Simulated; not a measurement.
# Simulated STM of Al(110)-(3x1)-Cu surface alloy, part 2 of 4

Aim: Tersoff-Hamann images and vacuum spectra of Al(110)-(3x1)-Cu surface alloy.

Plane-wave DFT, PBE, built-in PAW (the session's first sound run).

So far, work function, upper face (eV): step 2 (relaxation) 4.17.

## Step 3: Band densities for the images

This step: plane-wave DFT, PBE, built-in PAW; Tersoff-Hamann images.

In the Tersoff-Hamann model the current follows the density of the states between the Fermi level and the bias, at the tip's place. That density is a faint tail, so the mesh is dense, empty bands are added and converged tightly, and narrow windows give the spectrum.

Contents of input.yaml:

```yaml
crystal:
  lattice:
    - [4.05, 0.0, 0.0]
    - [0.0, 8.5913473914, 0.0]
    - [0.0, 0.0, 23.2035649276]
  atoms:
    - { symbol: Al, position: [0.0, 1.7e-09, 0.3663230209] }
    - { symbol: Al, position: [0.0, 0.3333333317, 0.3663230209] }
    - { symbol: Al, position: [0.0, 0.6666666667, 0.3663230209] }
    - { symbol: Al, position: [0.5, 0.1666666667, 0.4280329882] }
    - { symbol: Al, position: [0.5, 0.5000000017, 0.4280329882] }
    - { symbol: Al, position: [0.5, 0.8333333317, 0.4280329882] }
    - { symbol: Al, position: [0.0, -0.0015621045, 0.4873353728] }
    - { symbol: Al, position: [0.0, 0.3348954379, 0.4873353728] }
    - { symbol: Al, position: [0.0, 0.6666666667, 0.4856733287] }
    - { symbol: Al, position: [0.5, 0.1666666667, 0.5495005046] }
    - { symbol: Al, position: [0.5, 0.50420455, 0.5543115274] }
    - { symbol: Al, position: [0.5, 0.8291287833, 0.5543115274] }
    - { symbol: Al, position: [0.0, -0.0034388564, 0.6061924925] }
    - { symbol: Al, position: [0.0, 0.3367721897, 0.6061924925] }
    - { symbol: Cu, position: [0.0, 0.6666666667, 0.5912118902] }
kpoints:
  mp_grid: { grid: [16, 8, 1] }
hamiltonian:
  xc: pbe
scf:
  occupations: { method: fermi_dirac, width: 0.05 }
  convergence: { dr2_threshold: 1.0e-09 }
  n_extra_bands: 30
efield:
  axis: 3
  dipole_correction: true
  ramp_position: 0.97
  ramp_width: 0.06
output:
  band_densities:
    - { e_range: [-0.3, 0] }
    - { e_range: [-1.0, 0] }
    - { e_range: [-2.0, 0] }
    - { e_range: [0, 0.3] }
    - { e_range: [0, 1.0] }
    - { e_range: [0, 2.0] }
    - { e_range: [-2.0, -1.8] }
    - { e_range: [-1.8, -1.6] }
    - { e_range: [-1.6, -1.4] }
    - { e_range: [-1.4, -1.2] }
    - { e_range: [-1.2, -1.0] }
    - { e_range: [-1.0, -0.8] }
    - { e_range: [-0.8, -0.6] }
    - { e_range: [-0.6, -0.4] }
    - { e_range: [-0.4, -0.2] }
    - { e_range: [-0.2, 0.0] }
    - { e_range: [0.0, 0.2] }
    - { e_range: [0.2, 0.4] }
    - { e_range: [0.4, 0.6] }
    - { e_range: [0.6, 0.8] }
    - { e_range: [0.8, 1.0] }
    - { e_range: [1.0, 1.2] }
    - { e_range: [1.2, 1.4] }
    - { e_range: [1.4, 1.6] }
    - { e_range: [1.6, 1.8] }
    - { e_range: [1.8, 2.0] }
  band_residual_tolerance: 0.0001
  dos: { projected: true, e_range: [-5, 4] }
  write_potential: true
  write_density: true
  volumetric_format: npy
```

Command:

```
> dft run input.yaml --threads 4 --pin off --max-ram 6144MiB --backend cpu --events-out ev --progress --plain --runs-dir out
```

Numbers of over 12 decimals in the logs are rounded to 6 here.

The log of the run:

```text
[...]
Crystal: 15 atoms, lattice volume = 807.367 Å³
Basis set: ecut = 420 eV, 15773 PW (Γ)
Bands: 61, of which v1, the nominal top of the filled ones, is band 31 counted from 1 (30 counted from 0)
Symmetry: 4 space group operations
[...]
k-points: 45 of 128
[...]
SCF iter   1: F=—  HF=-14146.204177 eV  |F-HF|=—  |Δ(HF+E_count)|=         —  Δρ=1.24e-3  dr2=4.80e-2  ethr=1.77e-3  p=-0.025 e·Å  D=-5.70e-3 V/Å  ΔV_dip=0.13 eV  dr2_dipole=3.10e-3  V_vac-E_F(+/−)=4.15/4.02 eV  ⟨swp⟩=8.3  Hψ=14806  notcnv=0  defer=582
[...]
SCF iter  10: F=-14146.202533 eV  HF=-14146.202533 eV  |F-HF|=6.20e-10  |Δ(HF+E_count)|=  2.47e-10  Δρ=1.13e-7  dr2=8.50e-11  ethr=1.64e-12  p=-0.033 e·Å  D=-7.32e-3 V/Å  ΔV_dip=0.17 eV  dr2_dipole=1.29e-13  V_vac-E_F(+/−)=4.21/4.04 eV  ⟨swp⟩=28.5  Hψ=23141  notcnv=0
SCF 1 converged in 10 iterations: F = -14146.202533 eV  dr2 = 8.50e-11
[...]
WARN: The output density's exchange-correlation potential varies sharply where the density is thin. Do not read a vacuum level from v_tot or v_xc, or from such a field of the output density. On a cell that repeats whose density bears no net charge and no dipole along the vacuum's axis use v_es (v_loc + v_h of the components); under efield.dipole_correction with no amplitude use v_es + v_field, which holds any externa [...]
SCF converged after 10 iterations
Free energy (F): -14146.202533 eV
[...]
Internal energy: -14146.152464 eV  (E = F + TS)
E sigma→0 (E₀):  -14146.177499 eV
Entropy (-TS):   -0.050069 eV (-3.338 meV/atom)
Fermi energy:    -0.306697 eV
Dipole field:    D = -0.007321 V/Å  (p = -0.032665 e·Å, saw-weighted, corrected)
Work function:   Φ+ = 4.2059 eV   Φ− = 4.0361 eV
[...]
--- Band table (eV; the first three rows and the last of 45) ---
  k-point 0: bands = [... 27 lower, -0.7394, -0.7274, -0.6252, -0.4642, 0.5828, 0.7231, 0.9203, 0.9550, ... 26 higher]
  k-point 1: bands = [... 27 lower, -0.8023, -0.4654, -0.2172, -0.0302, 0.3186, 0.5538, 0.5541, 0.7717, ... 26 higher]
  k-point 2: bands = [... 27 lower, -0.5986, -0.3276, -0.0388, 0.0606, 0.1566, 0.3336, 0.5808, 0.8676, ... 26 higher]
  k-point 44: bands = [... 27 lower, -2.4564, -1.6404, -1.1904, -1.1495, -0.5924, 0.3489, 0.5098, 0.5347, ... 26 higher]
--- Band densities, each state counted as filled ---
  window                                       electrons  max residual (eV)  cut levels
  e_range: [-0.3, 0]                            2.062500             6.8e-6           0
  e_range: [-1, 0]                              6.671875             6.8e-6           0
  e_range: [-2, 0]                             13.015625             6.8e-6           0
  e_range: [0, 0.3]                             1.703125             1.8e-5           0
  e_range: [0, 1]                               6.937500             4.9e-5           0
  e_range: [0, 2]                              14.828125             4.9e-5           0
  e_range: [-2, -1.8]                           1.437500             4.6e-6           0
  e_range: [-1.8, -1.6]                         1.484375             4.5e-6           0
  e_range: [-1.6, -1.4]                         1.406250             4.6e-6           0
  e_range: [-1.4, -1.2]                         1.062500             3.7e-6           0
  e_range: [-1.2, -1]                           0.953125             2.8e-6           0
  e_range: [-1, -0.8]                           1.390625             4.6e-6           0
  e_range: [-0.8, -0.6]                         0.875000             4.5e-6           0
  e_range: [-0.6, -0.4]                         1.609375             4.7e-6           0
  e_range: [-0.4, -0.2]                         1.578125             4.4e-6           0
  e_range: [-0.2, 0]                            1.218750             6.8e-6           0
  e_range: [0, 0.2]                             1.265625             1.7e-5           0
  e_range: [0.2, 0.4]                           0.921875             2.3e-5           0
  e_range: [0.4, 0.6]                           1.375000             2.8e-5           0
  e_range: [0.6, 0.8]                           1.359375             4.5e-5           0
  e_range: [0.8, 1]                             2.015625             4.9e-5           0
  e_range: [1, 1.2]                             1.609375             4.6e-5           0
  e_range: [1.2, 1.4]                           1.828125             2.8e-5           0
  e_range: [1.4, 1.6]                           1.281250             3.2e-5           0
  e_range: [1.6, 1.8]                           1.718750             3.2e-5           0
  e_range: [1.8, 2]                             1.453125             3.0e-5           0
```

The job ended after 54 s (4 threads of Intel Xeon Platinum 8488C (Sapphire Rapids), shared host; peak memory 3 GiB).

This step gave:

| Item | Value |
| --- | --- |
| energy at zero smearing | -14146.1775 eV |
| work function, upper face | 4.206 eV |
| work function, lower face | 4.036 eV |
| dipole along the normal | -0.03267 e·Å |
| decay constant at -0.3 V | 1.051 Å⁻¹ |
| decay constant at -1 V | 1.097 Å⁻¹ |
| decay constant at -2 V | 1.147 Å⁻¹ |
| decay constant at +0.3 V | 1.085 Å⁻¹ |
| decay constant at +1 V | 1.032 Å⁻¹ |
| decay constant at +2 V | 1.009 Å⁻¹ |
| step between the vacuum levels | 0.1699 eV |

Tip height over the top atom over a1 and a2. Constant current at the density 3.884e-04 e/Å^3, sample bias +2 V.

Values in Å, 12 rows by 16 columns, each cell a mean:
```
3.71 3.69 3.67 3.63 3.57 3.52 3.46 3.43 3.42 3.44 3.49 3.54 3.60 3.65 3.68 3.70
3.57 3.56 3.53 3.49 3.44 3.39 3.34 3.31 3.30 3.32 3.36 3.41 3.47 3.51 3.55 3.57
3.40 3.39 3.37 3.33 3.29 3.25 3.21 3.18 3.17 3.19 3.22 3.27 3.31 3.35 3.38 3.40
3.33 3.32 3.30 3.27 3.23 3.20 3.16 3.14 3.13 3.15 3.18 3.21 3.25 3.28 3.31 3.33
3.35 3.34 3.32 3.29 3.25 3.21 3.17 3.15 3.14 3.16 3.19 3.23 3.27 3.30 3.33 3.34
3.46 3.45 3.42 3.39 3.34 3.29 3.25 3.22 3.21 3.23 3.27 3.32 3.36 3.40 3.44 3.45
3.64 3.62 3.60 3.56 3.51 3.45 3.40 3.36 3.35 3.38 3.42 3.48 3.53 3.58 3.61 3.63
3.73 3.72 3.70 3.65 3.60 3.54 3.49 3.45 3.44 3.47 3.51 3.57 3.63 3.67 3.71 3.73
3.73 3.72 3.69 3.65 3.59 3.54 3.48 3.44 3.43 3.46 3.51 3.56 3.62 3.67 3.70 3.73
3.68 3.67 3.64 3.60 3.54 3.48 3.43 3.39 3.38 3.40 3.45 3.51 3.57 3.62 3.65 3.67
3.70 3.69 3.66 3.61 3.56 3.50 3.45 3.41 3.40 3.42 3.47 3.53 3.59 3.64 3.67 3.69
3.74 3.73 3.70 3.66 3.61 3.55 3.50 3.46 3.45 3.47 3.52 3.58 3.64 3.68 3.72 3.74
```
Columns: a1 from 0 to 0.967; rows upwards: a2 from 0 to 0.967.

Tip height over the top atom over a1 and a2. Constant current at the density 5.652e-05 e/Å^3, sample bias -0.3 V.

Ten even steps from '_' (2.95 Å) to '@' (3.75 Å), each cell a mean:
```
@@@@@@%%%%%%%%%%######******************######%%%%%%%%%%@@@@
%%%%%%%%%%########******++++++++++++++******########%%%%%%%%
##########******++++++==================++++++******########
******++++++++======------::::::::::------======++++++++****
++============------::::::..........::::::------============
--------------::::::....______________....::::::------------
----------::::::......__________________......::::::--------
----------::::::......__________________......::::::--------
====----------::::::......__________......::::::----------==
++++==========------::::::..........::::::------==========++
******++++++++======--------::::::--------======++++++++****
##########********++++++==============++++++********########
%%%%%%%%%%########******++++++++++++++******########%%%%%%%%
@@@@@@@@%%%%%%%%######******************######%%%%%%%%@@@@@@
@@@@@@@@@@@@%%%%%%%%########******########%%%%%%%%@@@@@@@@@@
@@@@@@@@@@@@@@%%%%%%%%##################%%%%%%%%@@@@@@@@@@@@
@@@@@@@@@@@@@@%%%%%%%%##################%%%%%%%%@@@@@@@@@@@@
@@@@@@@@@@@@@@%%%%%%%%##################%%%%%%%%@@@@@@@@@@@@
@@@@@@@@@@@@@@%%%%%%%%##################%%%%%%%%@@@@@@@@@@@@
@@@@@@@@@@@@@@%%%%%%%%##################%%%%%%%%@@@@@@@@@@@@
@@@@@@@@@@@@@@%%%%%%%%##################%%%%%%%%@@@@@@@@@@@@
@@@@@@@@@@@@%%%%%%%%########******########%%%%%%%%@@@@@@@@@@
```
Columns: a1 from 0 to 0.967; rows upwards: a2 from 0 to 0.967.

Tip height over the top atom over a1 and a2. Constant current at the density 9.905e-05 e/Å^3, sample bias -1 V.

Ten even steps from '0' (2.87 Å) to '9' (3.75 Å), each cell a mean:
```
999998888777666666677788889999
998888877766555555566777888889
888777766655444444455666777788
776666655443332223334455666667
666555544332211111223344555566
555544433221100000112233444555
444444332211000000011223344444
444444332211000000011223344444
555544433221100000112233444555
666555544332221112223344555566
777666655444333233344455666677
888877776655544444555667777888
998888877766655555666777888889
999999888777666666677788899999
999999988877776667777888999999
999999988877777777777888999999
999999988877777777777888999999
999999988877777677777888999999
999999988877777677777888999999
999999988877777777777888999999
999999988877777777777888999999
999999988877776667777888999999
```
Columns: a1 from 0 to 0.967; rows upwards: a2 from 0 to 0.967.

Tip height over the top atom over a1 and a2. Constant current at the density 1.325e-04 e/Å^3, sample bias -2 V.

Ten even steps from '0' (2.96 Å) to '9' (3.74 Å), each cell a mean:
```
999998887766555555566778889999
998888777665554445556677788889
888777766554443334445566777788
776666555443322222334455566667
665555444332211111223344455556
555444433221100000112233444455
444443332211000000011223334444
444443332211000000011223334444
555444433221100000112233444455
666555444332211111223344455566
776666555443322222334455566667
888877766554443334445566777888
998888777665554445556677788889
999998887766655555666778889999
999999888776665556667788899999
999999888776665556667788899999
999999888776665556667788899999
999999888776655555667788899999
999999888776655555667788899999
999999888776665556667788899999
999999888776665556667788899999
999999888776665556667788899999
```
Columns: a1 from 0 to 0.967; rows upwards: a2 from 0 to 0.967.

Density over a1 and a2. Constant height 3.5 Å over the top atom, sample bias +0.3 V.

Values in units of 1e-5 e/Å³, 12 rows by 16 columns, each cell a mean:
```
4.2 4.1 3.9 3.5 3.2 2.9 2.6 2.5 2.4 2.5 2.7 3.0 3.4 3.7 4.0 4.2
3.9 3.8 3.6 3.3 3.0 2.7 2.5 2.4 2.3 2.4 2.6 2.9 3.2 3.5 3.7 3.9
3.0 2.9 2.8 2.6 2.4 2.2 2.0 1.9 1.9 2.0 2.1 2.3 2.5 2.7 2.9 3.0
2.5 2.5 2.4 2.2 2.0 1.9 1.7 1.6 1.6 1.7 1.8 1.9 2.1 2.3 2.4 2.5
2.7 2.6 2.5 2.3 2.1 1.9 1.8 1.7 1.7 1.7 1.9 2.0 2.2 2.4 2.5 2.6
3.3 3.3 3.1 2.9 2.6 2.4 2.2 2.1 2.1 2.1 2.3 2.5 2.7 3.0 3.2 3.3
4.1 4.0 3.8 3.5 3.2 2.9 2.6 2.5 2.4 2.5 2.7 3.0 3.3 3.7 3.9 4.1
3.9 3.8 3.6 3.3 3.0 2.7 2.4 2.3 2.3 2.4 2.5 2.8 3.1 3.5 3.7 3.9
2.4 2.3 2.2 2.0 1.8 1.6 1.5 1.4 1.4 1.4 1.6 1.7 1.9 2.1 2.3 2.4
1.1 1.1 1.1 1.0 0.9 0.8 0.7 0.7 0.7 0.7 0.8 0.9 0.9 1.0 1.1 1.1
1.5 1.5 1.4 1.3 1.2 1.1 1.0 0.9 0.9 0.9 1.0 1.1 1.2 1.4 1.5 1.5
3.1 3.0 2.8 2.6 2.3 2.1 1.9 1.8 1.8 1.8 2.0 2.2 2.5 2.7 2.9 3.1
```
Columns: a1 from 0 to 0.967; rows upwards: a2 from 0 to 0.967.

The local density of states 4 A over the top atom by energy, zero at the Fermi level; values in e/(Å³ eV):

```csv
energy (eV),mean over the cell,over Cu (atom 15),over Al (atom 13)
-1.90,7.4e-6,7.6e-6,1.1e-5
-1.70,1.2e-5,1.1e-5,2.0e-5
-1.50,1.1e-5,7.7e-6,2.5e-5
-1.30,6.9e-6,5.0e-6,1.1e-5
-1.10,7.2e-6,6.4e-6,1.3e-5
-0.90,8.4e-6,1.2e-5,1.4e-5
-0.70,9.5e-6,8.9e-6,1.6e-5
-0.50,3.6e-5,1.8e-5,6.3e-5
-0.30,6.3e-5,2.6e-5,1.0e-4
-0.10,4.9e-5,3.7e-5,6.9e-5
0.10,1.9e-5,1.8e-5,2.7e-5
0.30,3.1e-5,3.2e-5,4.1e-5
0.50,5.2e-5,2.2e-5,7.7e-5
0.70,6.7e-5,1.6e-5,1.1e-4
0.90,1.2e-4,8.0e-5,1.7e-4
1.10,9.1e-5,7.9e-5,1.5e-4
1.30,1.1e-4,8.6e-5,2.0e-4
1.50,7.5e-5,7.6e-5,1.2e-4
1.70,7.7e-5,6.1e-5,1.3e-4
1.90,7.7e-5,4.3e-5,1.2e-4
```

States from 0 to 2 eV. Planar mean of the window's density against height over the top atom:

```csv
height over the top atom (Å),planar mean of the window's density (e/Å³)
1.50,0.0167
1.75,0.0110
2.00,0.00702
2.25,0.00441
2.50,0.00275
2.75,0.00170
3.00,0.00104
3.25,6.4e-4
3.50,3.9e-4
3.75,2.4e-4
4.00,1.4e-4
4.25,8.6e-5
4.50,5.1e-5
4.75,3.1e-5
5.00,1.9e-5
5.25,1.1e-5
5.50,6.7e-6
5.75,4.0e-6
6.00,2.4e-6
6.25,1.5e-6
6.50,8.9e-7
6.75,5.4e-7
7.00,3.4e-7
7.25,2.1e-7
```

Projected DOS per atom over height of the atomic layer and energy from the Fermi level. Layers: Al3 Al3 Al3 Al3 Al2Cu from below.

Ten even steps from '0' (0.28 states/eV) to '9' (3.29 states/eV), each cell a mean:
```
10000
00000
00000
00000
10000
10000
10000
10000
00000
00000
00000
00000
00000
00000
00000
00001
00002
00009
00007
00001
00000
00000
```
Columns: height of the atomic layer (Å) from 8.5 to 13.9 (not evenly spaced); rows upwards: energy from the Fermi level (eV) from -4.97 to 3.92.

Band density in the cb plane at fractional x = 0.000, with atoms of Al and Cu within 0.2 Å of it.

Ten steps, logarithmic in the rise over the least value, from '0' (0.00 Å⁻³) to '9' (0.15 Å⁻³), each cell a mean:
```
00113455322344432234444223554310000000000000
00012345433333443344433334543210000000000000
00012334433333344443333344443210000000000000
00011233332223334443322334332110000000000000
00001233332333344443322333322100000000000000
00011234333333443343323443322100000000000000
00012344222344432233325874322100000000000000
00012344212344431123327985432100000000000000
00012344322344432233325764322100000000000000
00011234333333444443323433322100000000000000
00001233332233344443222333332100000000000000
00011233332223344443322334432110000000000000
00012344433333344443333344443210000000000000
00012345433333443344443334543210000000000000
00113455322344432234444212454311000000000000
00123455322344432234444212454311000000000000
00113455423444433344444324544211000000000000
00112344433333344443333334443210000000000000
00112344433333344443333334443210000000000000
00112344433333344443333334443210000000000000
00112345433333344444333334443210000000000000
00123455422444433334444323554211000000000000
00123455322344432134444212454311000000000000
```
Columns run along c (16.0 Å, from fractional 0.23 to 0.92 of the cell), rows up along b (8.6 Å). Atoms in or near the plane, at fractional coordinates: Al at (0.37, 0.00), Al at (0.37, 0.33), Al at (0.37, 0.67), Al at (0.49, 0.00), Al at (0.49, 0.33), Al at (0.49, 0.67), Al at (0.61, 0.00), Al at (0.61, 0.34), Cu at (0.59, 0.67).

Band density in the cb plane at fractional x = 0.000, with atoms of Al and Cu within 0.2 Å of it.

Ten steps, logarithmic in the rise over the least value, from '0' (0.00 Å⁻³) to '9' (0.68 Å⁻³), each cell a mean:
```
00011344212333331134433212443210000000000000
00001234322333333333332233432110000000000000
00001233332222333333222334332100000000000000
00001123322222233332222233321100000000000000
00001223332222333332222233221000000000000000
00001233322333333333223433321000000000000000
00001233212333321123225874321000000000000000
00001233212333321123227985321000000000000000
00001233222333332233225764321000000000000000
00001233332333333333223333221000000000000000
00001123332222333332222233221000000000000000
00001123322222233332222233322100000000000000
00001233332222333333222334432100000000000000
00001234322333332233333223443110000000000000
00011344212333321124433212443210000000000000
00012344212333321124433212343210000000000000
00001234322333332233333223432110000000000000
00001233332222333333222233332100000000000000
00001223332222233332222233322100000000000000
00001223332222233332222233332100000000000000
00001233332222333333332333332100000000000000
00011234322333332233333223433110000000000000
00012344212333321124443212343210000000000000
```
Columns run along c (16.0 Å, from fractional 0.23 to 0.92 of the cell), rows up along b (8.6 Å). Atoms in or near the plane, at fractional coordinates: Al at (0.37, 0.00), Al at (0.37, 0.33), Al at (0.37, 0.67), Al at (0.49, 0.00), Al at (0.49, 0.33), Al at (0.49, 0.67), Al at (0.61, 0.00), Al at (0.61, 0.34), Cu at (0.59, 0.67).

Band density in the cb plane at fractional x = 0.000, with atoms of Al and Cu within 0.2 Å of it.

Ten steps, logarithmic in the rise over the least value, from '0' (0.0 Å⁻³) to '9' (1.8 Å⁻³), each cell a mean:
```
00001233211233321123332112332100000000000000
00001233322222222223222223332100000000000000
00001123332222222222212233321100000000000000
00000123322111222222111222221000000000000000
00000123332222222222112222211000000000000000
00001123322222222222113432211000000000000000
00001233211233321122225874311000000000000000
00001233111233321112137985321000000000000000
00001233211223321122225763211000000000000000
00001123322222222222112332211000000000000000
00000123332212222222112222211000000000000000
00000123332111222222111223221000000000000000
00001123332222222222222233321100000000000000
00001233322222222223222223332100000000000000
00001233211233321123332111332100000000000000
00001233111233321123332111332100000000000000
00001233222222322223322222332100000000000000
00001123322222222222222233322100000000000000
00000122322112222222212233321100000000000000
00000123322212222222222233321100000000000000
00001123322222222222222233322100000000000000
00001233212223321123332222332100000000000000
00001233111233321123332111332100000000000000
```
Columns run along c (16.0 Å, from fractional 0.23 to 0.92 of the cell), rows up along b (8.6 Å). Atoms in or near the plane, at fractional coordinates: Al at (0.37, 0.00), Al at (0.37, 0.33), Al at (0.37, 0.67), Al at (0.49, 0.00), Al at (0.49, 0.33), Al at (0.49, 0.67), Al at (0.61, 0.00), Al at (0.61, 0.34), Cu at (0.59, 0.67).

By hand: a state at energy E under a flat barrier decays with κ = 0.512 √(barrier in eV) Å⁻¹. For the window at +0.3 V the mean barrier is 4.21 − (+0.15) = 4.06 eV, so κ = 1.03 Å⁻¹ for states at the zone centre; the fit gives 1.09 Å⁻¹. It is larger, as for states with momentum along the surface, which decay faster.

Over the biases and setpoints the corrugation runs from 0.62 to 0.93 Å.

(Part 2 of 4 ends here.)

[Logs are printed without paths, hosts, clocks, repeated set-up lines and the standing remarks that a program may print on its own settings, such as how far it seeks lower states.]

[Hosts, paths, dates, database ids (printed as entryN), source tags and the programs' standing remarks are cut or masked in the printed files.]
